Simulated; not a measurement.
# Ga2S3 (alpha (ferroelectric) quintuple layer): band gap by G0W0 on HSE06, part 2 of 2

How far does one-shot GW move the HSE06 gap of Ga2S3 (alpha (ferroelectric) quintuple layer)?

HSE06, then G0W0 on it, plane waves, PAW. Known limits of the many-body steps: not at the basis limit; coarse mesh for a sheet; no spin-orbit coupling.

So far. Step 2 (HSE06 levels on the mesh and at the corners of the zone): The gap is indirect, with the least direct gap 0.22 eV higher.

In doubt: masses and optical values from hybrid runs of this build are listed as unsure, which bears on the screening that GW takes from such a start.

### Step 3. The quasiparticle correction

G0W0 replaces the xc potential by the self-energy, built once from these orbitals. Only a window of levels is corrected, while the sums run over the empty bands that the input names. This step takes PAW set soft_1 files.

This step: G0W0 on HSE06, plane waves, PAW; PAW set soft_1.

input.yaml

```yaml
crystal:
  lattice:
    - [3.6458057, 0.0, 0.0]
    - [-1.82290285, 3.1573603534, 0.0]
    - [0.0, 0.0, 35.1]
  atoms:
    - { symbol: S, position: [0.0, 0.0, 0.5847783428] }
    - { symbol: Ga, position: [0.3333333333, 0.6666666667, 0.5548184617] }
    - { symbol: S, position: [0.3333333333, 0.6666666667, 0.4916661319] }
    - { symbol: Ga, position: [0.6666666667, 0.3333333333, 0.4476090537] }
    - { symbol: S, position: [0.0, 0.0, 0.4152216572] }
  periodic: [true, true, false]
kpoints:
  mp_grid: { grid: [6, 6, 1] }
hamiltonian:
  xc: hse06
  pseudopotentials: { kind: paw, paw: { folder: soft_1 } }
scf:
  occupations: { method: fixed }
gw:
  n_empty_bands: 223
  ecut_chi: 39.0
  qp_bands: [v2, c2]
  qp_kpoints: band_edges
  screening: { model: contour_deformation }
```

The run is started by

```
dft run input.yaml --threads 4 --pin off --max-ram 17510MiB --backend cpu --events-out ev --progress --plain --runs-dir out
```

Numbers of over 12 decimals in the logs are rounded to 6 here.

What it wrote:

```text
[...]
Crystal: 5 atoms, lattice volume = 404.040 Å³
Basis set: ecut = 420 eV, 7797 PW (Γ)
Bands: 27, of which v1, the nominal top of the filled ones, is band 22 counted from 1 (21 counted from 0)
Symmetry: 6 space group operations
[...]
k-points: 7 of 36 (time reversal used)
[...]
SCF iter  12: F=-10275.240811 eV  HF=-10275.240821 eV  |F-HF|=1.01e-5  |Δ(HF+E_count)|=   6.77e-5  Δρ=5.29e-5  dr2=1.49e-5  ethr=1.35e-6  ⟨swp⟩=3.4  Hψ=446  notcnv=0
SCF 1 stopped early in 12 iterations: F = -10275.240811 eV  dr2 = 1.49e-5
[...]
Frozen-core exchange: fock
SCF iter   1: F=—  HF=-10277.990686 eV  |F-HF|=—  |Δ(HF+E_count)|=         —  Δρ=6.76e-3  dr2=8.78e-2  ethr=3.38e-7  ⟨swp⟩=13.3  Hψ=1550  notcnv=0
[...]
SCF iter   6: F=-10277.979107 eV  HF=-10277.979108 eV  |F-HF|=8.98e-7  |Δ(HF+E_count)|=   2.39e-5  Δρ=2.84e-5  dr2=7.65e-6  ethr=2.37e-7  ⟨swp⟩=3.1  Hψ=505  notcnv=0
SCF 2 stopped early in 6 iterations: F = -10277.979107 eV  dr2 = 7.65e-6
hybrid outer 1: dexx = +2.335e-2 eV, tail = 9.19e-5 eV
[...]
Frozen-core exchange: fock
SCF iter   1: F=—  HF=-10277.978491 eV  |F-HF|=—  |Δ(HF+E_count)|=         —  Δρ=2.13e-5  dr2=3.22e-6  ethr=1.04e-6  ⟨swp⟩=4.0  Hψ=462  notcnv=0
[...]
SCF iter   4: F=-10277.978495 eV  HF=-10277.978495 eV  |F-HF|=5.33e-8  |Δ(HF+E_count)|=   7.09e-8  Δρ=3.54e-6  dr2=4.37e-8  ethr=7.95e-10  ⟨swp⟩=3.3  Hψ=544  notcnv=0
SCF 3 converged in 4 iterations: F = -10277.978495 eV  dr2 = 4.37e-8
[...]
NSCF: frozen V_eff on 7 k-points
Exchange-term sweep: 0 of 7 (spin, k) points
Exchange-term sweep: 1 of 7 (spin, k) points
Exchange-term sweep: 2 of 7 (spin, k) points
Exchange-term sweep: 3 of 7 (spin, k) points
Exchange-term sweep: 4 of 7 (spin, k) points
Exchange-term sweep: 5 of 7 (spin, k) points
Exchange-term sweep: 6 of 7 (spin, k) points
Exchange-term sweep: 7 of 7 (spin, k) points
G₀W₀ screening: q 1/7
[... further progress lines ...]
[...]
Free energy (F): -10277.978494 eV
Frozen-core exchange: fock
[...]
Internal energy: -10277.978494 eV  (E = F + TS)
E sigma→0 (E₀):  -10277.978494 eV
Fermi energy:    -6.760363 eV
[...]
--- Band table (eV; the first three rows and the last of 7) ---
  k-point 0: bands = [... 18 lower, -7.0930, -7.0930, -6.9838, -6.9838, -4.1607, -2.7507]
  k-point 1: bands = [... 18 lower, -7.9687, -7.8582, -7.5271, -6.7604, -3.2019, -2.2863]
  k-point 2: bands = [... 18 lower, -8.8118, -8.6538, -7.6321, -6.9219, -3.6936, -3.0587]
  k-point 6: bands = [... 18 lower, -9.6389, -9.3729, -8.7005, -7.1480, -3.2565, -2.3958]
  the weakly bound empty levels are not read free of the cell's end (exact_exchange)
  guard bands above this table: 3 of the run's 27 bands. The solve was not asked for them (output.publish_guard_bands: true or output.eigenvalues: true publishes all)
--- G₀W₀: contour deformation, 6 samples at zero and on the imaginary axis and 2 off it, 36 q-points, 223 empty bands' worth ---
  eigenvalues of the whole cell's RPA ε∞ on this k-mesh (on a slab, of 1 + 4πα/V) = 1.1987, 2.1887, 2.1887; static W/v taken at q = 0 is 0.608360
  bands read: the sum over 245 bands ends inside a degenerate multiplet in 1 slot, whose members it reads at an even weight; the widest, k=0: bands 245 to 246 (counted from 1) at 1/2 each
  gw.qp_kpoints: band_edges: 6 of 7 stored k-points solved, in 1 pass; an edge of the gap read off the rows below is read off those points alone
    valence top: of the k-points left out ik 4 came nearest to being solved in a further pass, in band 22 (counted from 1, as in the quasiparticle table): it holds the edge there only if its correction is more favourable than any solved in that band by at least 0.554 eV; those differ by 0.083 eV
    conduction bottom: of the k-points left out ik 4 came nearest to being solved in a further pass, in band 23 (counted from 1, as in the quasiparticle table): it holds the edge there only if its correction is more favourable than any solved in that band by at least 1.261 eV; those differ by 0.203 eV
    ik  band        ε_KS         Σx   Σc(E_QP)       V_xc       Z   E_QP_lin       E_QP  E_QP is
     0    21     -6.9838   -18.8218     2.1115   -16.7213  0.7846    -6.9728    -6.9728  root
     0    22     -6.9838   -18.8218     2.1115   -16.7213  0.7846    -6.9728    -6.9728  root
     0    23     -4.1607    -9.7226    -2.9841   -13.6101  0.8180    -3.2482    -3.2573  root
     0    24     -2.7507    -9.8609    -3.1544   -13.9349  0.8148    -1.8206    -1.8311  root
     1    21     -7.5271   -17.8028     2.3068   -15.4465  0.7768    -7.5766    -7.5765  root
     1    22     -6.7604   -18.6550     2.1099   -16.5802  0.7873    -6.7253    -6.7253  root
     1    23     -3.2019   -10.0556    -3.1042   -14.1683  0.8087    -2.1800    -2.1933  root
     1    24     -2.2863    -9.2981    -3.2348   -13.4682  0.8067    -1.3383    -1.3509  root
     2    21     -7.6321   -17.7793     2.3517   -15.3717  0.7706    -7.6881    -7.6881  root
     2    22     -6.9219   -18.5856     2.1445   -16.4472  0.7859    -6.9158    -6.9158  root
     2    23     -3.6936    -8.7958    -2.9813   -12.6718  0.8147    -2.7894    -2.7988  root
     2    24     -3.0587    -9.0154    -3.1613   -13.1061  0.8105    -2.1182    -2.1293  root
     3    21     -7.5984   -17.7499     2.3690   -15.3230  0.7687    -7.6563    -7.6563  root
     3    22     -7.0381   -18.5623     2.1705   -16.3840  0.7848    -7.0459    -7.0459  root
     3    23     -4.0131    -8.9362    -2.8821   -12.6779  0.8154    -3.1453    -3.1535  root
     3    24     -3.5930    -8.9560    -3.0459   -12.9334  0.8145    -2.6511    -2.6616  root
     5    21     -8.0372   -18.0368     2.2646   -15.7210  0.7749    -8.0885    -8.0884  root
     5    22     -7.2380   -17.8978     2.2881   -15.5622  0.7766    -7.2854    -7.2854  root
     5    23     -3.2263    -9.2991    -2.9522   -13.1586  0.8089    -2.3089    -2.3190  root
     5    24     -2.6812    -9.5658    -3.1768   -13.7643  0.8052    -1.6444    -1.6596  root
     6    21     -8.7005   -18.1166     2.2825   -15.7753  0.7729    -8.7593    -8.7592  root
     6    22     -7.1480   -17.9421     2.3177   -15.5841  0.7754    -7.1884    -7.1884  root
     6    23     -3.2565    -8.2974    -3.0155   -12.1182  0.8119    -2.4433    -2.4511  root
     6    24     -2.3958    -9.7269    -3.2613   -14.0442  0.8027    -1.3227    -1.3399  root
```

The job ended after 5.5 min (4 threads of Arm Neoverse V2, shared host; peak memory 5.6 GiB; 21 min of CPU time).

This step gave:

| Quantity | Value |
| --- | --- |
| bands summed | 245 |
| plane waves in the screening matrix | 197 |
| q-points in the mesh | 36 |
| G0W0 gap on the mesh | 3.468 eV |
| k of the valence top | 0, 0.1667, 0 |
| k of the conduction bottom | 0, 0, 0 |
| starting gap on the mesh | 2.600 eV |
| Z at the valence top | 0.7873 |
| Z at the conduction bottom | 0.8180 |
| least direct G0W0 gap on the computed points | 3.715 eV |

The gap on the mesh goes from 2.60 eV to 3.47 eV, a correction of +0.87 eV. Between the two edge states, bare exchange in place of the xc potential would open the gap by 5.96 eV, and correlation takes back 5.09 eV.

Limits: finite bands, cutoff and mesh; coarse mesh for a sheet; no spin-orbit coupling. v1 is the top filled band, c1 the lowest empty one. Levels before and after the correction, in eV, zero at the valence-band top of each column:

|  | conduction bottom | valence top |
| --- | --- | --- |
| HSE06 | 2.60 | 0.00 |
| G0W0 | 3.47 | 0.00 |

|  | level | occupation | energy (eV) |
| --- | --- | --- | --- |
| HSE06 | Γ v2-v1 | 2 | -0.223 |
| HSE06 | Γ c1 | 0 | 2.600 |
| HSE06 | Γ c2 | 0 | 4.010 |
| HSE06 | (0 0.167 0) v2 | 2 | -0.767 |
| HSE06 | (0 0.167 0) v1 | 2 | 0.000 |
| HSE06 | (0 0.167 0) c1 | 0 | 3.559 |
| HSE06 | (0 0.167 0) c2 | 0 | 4.474 |
| G0W0 | Γ v2-v1 | 2 | -0.247 |
| G0W0 | Γ c1 | 0 | 3.468 |
| G0W0 | Γ c2 | 0 | 4.894 |
| G0W0 | (0 0.167 0) v2 | 2 | -0.851 |
| G0W0 | (0 0.167 0) v1 | 2 | 0.000 |
| G0W0 | (0 0.167 0) c1 | 0 | 4.532 |
| G0W0 | (0 0.167 0) c2 | 0 | 5.374 |

How the two edges are built up, in eV (the quasiparticle level is the starting level plus Σx plus Σc less Vxc):

| run | edge | start | Σx | Σc | Vxc | Z | QP |
| --- | --- | --- | --- | --- | --- | --- | --- |
| G0W0 | valence top | -6.76 | -18.66 | 2.11 | -16.58 | 0.79 | -6.73 |
| G0W0 | conduction bottom | -4.16 | -9.72 | -2.98 | -13.61 | 0.82 | -3.26 |

For a hybrid start, Vxc holds its share of exact exchange.

### Step 4. Outcome

| Quantity | Value |
| --- | --- |
| HSE06 gap | 2.60 eV, indirect |
| G0W0 gap on the mesh | 3.47 eV, from k = (0.000, 0.167, 0.000) to k = Γ |
| GW settings | 6×6×1 mesh, 223 empty bands, screening to 39 eV, PAW set soft_1 files |
| known limits | not at the basis limit; coarse mesh for a sheet; no spin-orbit coupling |

In words: G0W0 changes the gap by +0.87 eV, from 2.60 eV to 3.47 eV on the mesh: the valence edge shifts by +0.04 eV and the conduction edge by +0.90 eV on the run's own scale; in a sheet such absolute shifts are far from their band limit. Z is 0.79 and 0.82 at the edges, as usual for well-defined quasiparticles. The GW step took 5.5 min, about 3.1 times the 1.8 min of the HSE06 step. Bands and cutoff are finite, so the gap is not at the basis limit. The miss can reach some tenths of an eV and take either sign; the mesh is an error of its own. Mesh or cutoff lie under what a gap needs, so these runs test behaviour and cost; their gaps are not to be quoted. The mesh in the plane is coarse for a sheet; gap and any exciton binding can still move on denser ones. The many-body steps are scalar-relativistic: spin-orbit coupling is not in them.

[Paths, hosts, dates, memory and timing lines, banners, echoed tables and standing remarks are left out of the program output.]

[Logs are printed without paths, hosts, clocks, repeated set-up lines and the standing remarks that a program may print on its own settings, such as how far it seeks lower states.]

[Runs of the session that timed out or met a known fault of the program may be left out.]

[Cells called generated may have been cut or substituted from an entry of the Crystallography Open Database or the Materials Project.]

[Hosts, paths, dates, database ids (printed as entryN), source tags and the programs' standing remarks are cut or masked in the printed files.]
